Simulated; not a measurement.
# Simulated STM of Pb(110) with every third atom of each close-packed row removed, part 2 of 2

Aim: Tersoff-Hamann images and vacuum spectra of Pb(110) with every third atom of each close-packed row removed.

Plane-wave DFT, PBE-D3(BJ), built-in PAW (the session's first sound run).

So far, work function, upper face (eV): step 2 (relaxing the slab) 3.67; step 3 (band densities for the images) 3.65.

## (4) Another functional: hamiltonian.xc = "r2scan"

This step: plane-wave DFT, r2SCAN, built-in PAW; Tersoff-Hamann images, but for the change named below.

The geometry is kept and the functional is r2SCAN; other changes against the main runs: but for the change named below files, cutoff 420 → 500 and no dispersion term, which doesn't act on the electrons.

input.yaml

```yaml
crystal:
  lattice:
    - [4.95, 0.0, 0.0]
    - [0.0, 10.5005357006, 0.0]
    - [0.0, 0.0, 24.0003571337]
  atoms:
    - { symbol: Pb, position: [0.0, 1.7e-09, 0.3541613965] }
    - { symbol: Pb, position: [0.0, 0.3333333317, 0.3541613965] }
    - { symbol: Pb, position: [0.0, 0.6666666667, 0.3541613965] }
    - { symbol: Pb, position: [0.5, 0.1666666667, 0.4270806983] }
    - { symbol: Pb, position: [0.5, 0.5000000017, 0.4270806983] }
    - { symbol: Pb, position: [0.5, 0.8333333317, 0.4270806983] }
    - { symbol: Pb, position: [0.0, 2.81106e-05, 0.4998146754] }
    - { symbol: Pb, position: [0.0, 0.3333052228, 0.4998146754] }
    - { symbol: Pb, position: [0.0, 0.6666666667, 0.499312233] }
    - { symbol: Pb, position: [0.5, 0.1666666667, 0.5737745916] }
    - { symbol: Pb, position: [0.5, 0.4972435947, 0.5713649409] }
    - { symbol: Pb, position: [0.5, 0.8360897386, 0.5713649409] }
    - { symbol: Pb, position: [0.0, 0.003203588, 0.6410150068] }
    - { symbol: Pb, position: [0.0, 0.3301297453, 0.6410150068] }
kpoints:
  mp_grid: { grid: [12, 6, 1] }
hamiltonian:
  xc: r2scan
scf:
  occupations: { method: fermi_dirac, width: 0.05 }
  convergence: { dr2_threshold: 1.0e-09 }
  n_extra_bands: 28
efield:
  axis: 3
  dipole_correction: true
  ramp_position: 0.97
  ramp_width: 0.06
output:
  band_densities: [{ e_range: [-0.4, 0] }, { e_range: [0, 0.4] }]
  write_potential: true
  write_density: true
  volumetric_format: npy
```

Started as:

```
$ dft run input.yaml --threads 4 --pin off --max-ram 12288MiB --backend cpu --events-out ev --progress --plain --runs-dir out
```

Wall time 7.7 min (4 threads of Arm Neoverse V1, shared host); peak memory 9.1 GiB; 31 min of CPU time.

This step gave:

```
energy at zero smearing        : -166889.3368 eV
work function, upper face      : 3.713 eV
work function, lower face      : 3.661 eV
dipole along the normal        : -0.01489 e·Å
decay constant at -0.4 V       : 1.071 Å⁻¹
decay constant at +0.4 V       : 1.015 Å⁻¹
step between the vacuum levels : 0.05184 eV
```

Tip height over the top atom over a1 and a2. Constant current at the density 8.922e-05 e/Å^3, sample bias -0.4 V.

Ten even steps from '_' (1.88 Å) to '@' (3.40 Å):
```
@@@@@@@@@@%%%%####******####%%%%@@@@@@@@
@@@@@@@@@@%%%%####******####%%%%@@@@@@@@
@@@@@@%%%%%%####**********####%%%%%%@@@@
%%%%%%%%####****++++++++++****####%%%%%%
######******++++==========++++******####
++++++++======--------------======++++++
----------::::::::::::::::::::::--------
........................................
________________________________________
________________________________________
::::::::::::..................::::::::::
==========------::::::::::------========
********++++======------======++++******
##########****++++======++++****########
%%%%%%%%%%####****++++++****####%%%%%%%%
@@@@@@@@%%%%####**********####%%%%@@@@@@
@@@@@@@@@@%%%%####******####%%%%@@@@@@@@
@@@@@@@@@@%%%%####******####%%%%@@@@@@@@
@@@@@@@@@@%%%%####******####%%%%@@@@@@@@
@@@@@@%%%%%%####**********####%%%%%%@@@@
%%%%%%%%%%####******++******####%%%%%%%%
%%%%%%%%####******++++++******####%%%%%%
%%%%%%%%####******++++++******####%%%%%%
%%%%%%%%%%####****++++++****####%%%%%%%%
@@@@@@%%%%%%####**********####%%%%%%@@@@
@@@@@@@@%%%%%%####******####%%%%%%@@@@@@
@@@@@@@@@@%%%%####******####%%%%@@@@@@@@
```
Columns: a1 from 0 to 0.95; rows upwards: a2 from 0 to 0.975.

The work function comes to 3.71 eV, +0.06 eV from the first level.

## (5) Another functional: hamiltonian.xc = "rpbe"

This step: plane-wave DFT, RPBE, built-in PAW; Tersoff-Hamann images, but for the change named below.

The geometry is kept and the functional is RPBE; other changes against the main runs: but for the change named below files and no dispersion term, which doesn't act on the electrons.

input.yaml: that of step 4 with these lines changed.

```diff
@@ -23,3 +23,3 @@
 hamiltonian:
-  xc: r2scan
+  xc: rpbe
 scf:
```

The job ended after 3.9 min (4 threads; peak memory 5.9 GiB; 15 min of CPU time).

This step gave:

```yaml
energy_at_zero_smearing: -166901.4178 eV
work_function_upper_face: 3.517 eV
work_function_lower_face: 3.470 eV
dipole_along_the_normal: -0.01357 e·Å
decay_constant_at_minus_0p4_v: 0.9968 Å⁻¹
decay_constant_at_plus_0p4_v: 0.9407 Å⁻¹
step_between_the_vacuum_levels: 0.04723 eV
```

Tip height over the top atom over a1 and a2. Constant current at the density 1.222e-04 e/Å^3, sample bias -0.4 V.

Ten even steps from '_' (1.77 Å) to '@' (3.42 Å):
```
@@@@@@@@@@%%%%####**####%%%%@@@@@@@@
@@@@@@@@%%%%####******####%%%%@@@@@@
%%%%%%%%%%##****++++++****##%%%%%%%%
########****++++======++++****######
******++++======------======++++****
====--------::::::::::::::--------==
....................................
____________________________________
....................................
====--------::::::::::::::--------==
******++++======------======++++****
########****++++======++++****######
%%%%%%%%%%##****++++++****##%%%%%%%%
@@@@@@@@%%%%####******####%%%%@@@@@@
@@@@@@@@@@%%%%####**####%%%%@@@@@@@@
@@@@@@@@@@%%%%####**####%%%%@@@@@@@@
@@@@@@@@%%%%####******####%%%%@@@@@@
@@@@@@%%%%####**********####%%%%@@@@
%%%%%%%%####****++++++****####%%%%%%
%%%%%%######**++++++++++**######%%%%
%%%%%%%%####****++++++****####%%%%%%
@@@@@@%%%%####**********####%%%%@@@@
@@@@@@@@%%%%####******####%%%%@@@@@@
@@@@@@@@@@%%%%####**####%%%%@@@@@@@@
```
Columns: a1 from 0 to 0.944; rows upwards: a2 from 0 to 0.958.

The work function comes to 3.52 eV, -0.13 eV from the first level.

## (6) A changed input

This step: plane-wave DFT, PBE-D3(BJ), built-in PAW; Tersoff-Hamann images.

A run with a changed input: it repeats the earlier run that gave the images with kpoints.mp_grid.grid from [12, 6, 1] to [3, 2, 1]; its output block differs too.

input.yaml: that of step 5 with these lines changed.

```diff
@@ -21,5 +21,6 @@
 kpoints:
-  mp_grid: { grid: [12, 6, 1] }
+  mp_grid: { grid: [3, 2, 1] }
 hamiltonian:
-  xc: rpbe
+  xc: pbe
+  dispersion: d3bj
 scf:
```

Run time: 36 s. Hardware: 4 threads; peak memory 2.5 GiB.

| quantity | this run | earlier run | difference |
| --- | --- | --- | --- |
| work function, upper face (eV) | 3.701 | 3.652 | 0.050 |
| work function, lower face (eV) | 3.607 | 3.610 | -0.0032 |
| dipole along the normal (e·Å) | -0.02706 | -0.01189 | -0.015 |
| decay constant at -0.4 V (Å⁻¹) | 1.096 | 1.028 | 0.069 |
| corrugation at -0.4 V, setpoint from 3 Å (Å) | 0.9862 | 1.617 | -0.63 |
| decay constant at +0.4 V (Å⁻¹) | 1.033 | 0.9728 | 0.060 |

What moves beyond 0.01 in its unit (for the dipole 0.5 % and 5e-5 e·Å, for corrugations under 0.1 Å a tenth of their size): dipole along the normal (-0.0152 e·Å), corrugation at -0.4 V, setpoint from 3 Å (-0.631 Å), decay constant at -0.4 V (+0.0689 Å⁻¹), decay constant at +0.4 V (+0.0598 Å⁻¹) and work function, upper face (+0.0496 eV).

The change shows in the results, which are not taken further.

## (7) The same run with other settings

Another changed input: it repeats the earlier run that gave the images with efield.ramp_width from 0.06 to 0.15, efield.dipole_correction from true to false and efield.amplitude to 0.05; its output block differs too.

input.yaml: that of step 6 with these lines changed.

```diff
@@ -21,3 +21,3 @@
 kpoints:
-  mp_grid: { grid: [3, 2, 1] }
+  mp_grid: { grid: [12, 6, 1] }
 hamiltonian:
@@ -31,5 +31,6 @@
   axis: 3
-  dipole_correction: true
+  dipole_correction: false
   ramp_position: 0.97
-  ramp_width: 0.06
+  ramp_width: 0.15
+  amplitude: 0.05
 output:
```

The job ended after 3.7 min (4 threads; peak memory 5.9 GiB).

| quantity | this run | earlier run | difference |
| --- | --- | --- | --- |
| dipole along the normal (e·Å) | 0.2136 | -0.01189 | 0.23 |
| decay constant at -0.4 V (Å⁻¹) | 1.065 | 1.028 | 0.038 |
| corrugation at -0.4 V, setpoint from 3 Å (Å) | 1.580 | 1.617 | -0.037 |
| decay constant at +0.4 V (Å⁻¹) | 1.013 | 0.9728 | 0.040 |

The applied field differs between the two, so the dipoles differ in any case.

With the dipole correction off, the periodic images add a field of their own to the typed one.

Besides the dipole, what moves beyond 0.01 in its unit (for the dipole 0.5 % and 5e-5 e·Å, for corrugations under 0.1 Å a tenth of their size): decay constant at +0.4 V (+0.0403 Å⁻¹), decay constant at -0.4 V (+0.0379 Å⁻¹) and corrugation at -0.4 V, setpoint from 3 Å (-0.0371 Å).

With the ramp this near the atoms the program warns of density in it; these numbers are not the system's.

## (8) Outcome

| Quantity | Value |
| --- | --- |
| work function | 3.65 eV |
| filled states, sample bias -0.05 V, setpoint the mean density at 5 Å | corrugation 1.2 Å, highest over Pb |
| filled states, sample bias -0.4 V, setpoint the mean density at 3 Å | corrugation 1.6 Å, highest over Pb |
| filled states, sample bias -0.4 V, setpoint the mean density at 5 Å | corrugation 0.97 Å, highest over Pb |
| filled states, sample bias -1.2 V, setpoint the mean density at 3 Å | corrugation 1.8 Å, highest over Pb |
| filled states, sample bias -1.2 V, setpoint the mean density at 5 Å | corrugation 1.0 Å, highest 0.8 Å off the nearest upper atom (Pb) |
| empty states, sample bias +0.05 V, setpoint the mean density at 3 Å | corrugation 1.7 Å, highest over Pb |
| empty states, sample bias +0.05 V, setpoint the mean density at 5 Å | corrugation 1.2 Å, highest over Pb |
| empty states, sample bias +0.4 V, setpoint the mean density at 5 Å | corrugation 1.5 Å, highest 1.7 Å off the nearest upper atom (Pb) |
| empty states, sample bias +1.2 V, setpoint the mean density at 3 Å | corrugation 2.0 Å, highest over Pb |
| empty states, sample bias +1.2 V, setpoint the mean density at 5 Å | corrugation 1.2 Å, highest over Pb |

In words: The bright spots lie over Pb or, by bias and height, over a point to the side of Pb in the filled states and over Pb or, by bias and height, over a site between the upper atoms in the empty states, with corrugations from 0.97 to 2.0 Å. Between 3 and 5 Å the density falls as exp(−2κz) with κ from 0.91 to 1.15 Å⁻¹, so the current drops by a factor of 6.2 to 10.0 per ångström. Windows of 0.1 eV or less hold few states of the mesh, so their images are sensitive to sampling. The Tersoff-Hamann model takes an s-wave tip and leaves out forces between tip and sample. The in-plane cell was held at the value typed in, not relaxed. Spin-orbit coupling is left out, which matters for the bands of elements this heavy.

[Logs are printed without paths, hosts, clocks, repeated set-up lines and the standing remarks that a program may print on its own settings, such as how far it seeks lower states.]

[Hosts, paths, dates, database ids (printed as entryN), source tags and the programs' standing remarks are cut or masked in the printed files.]
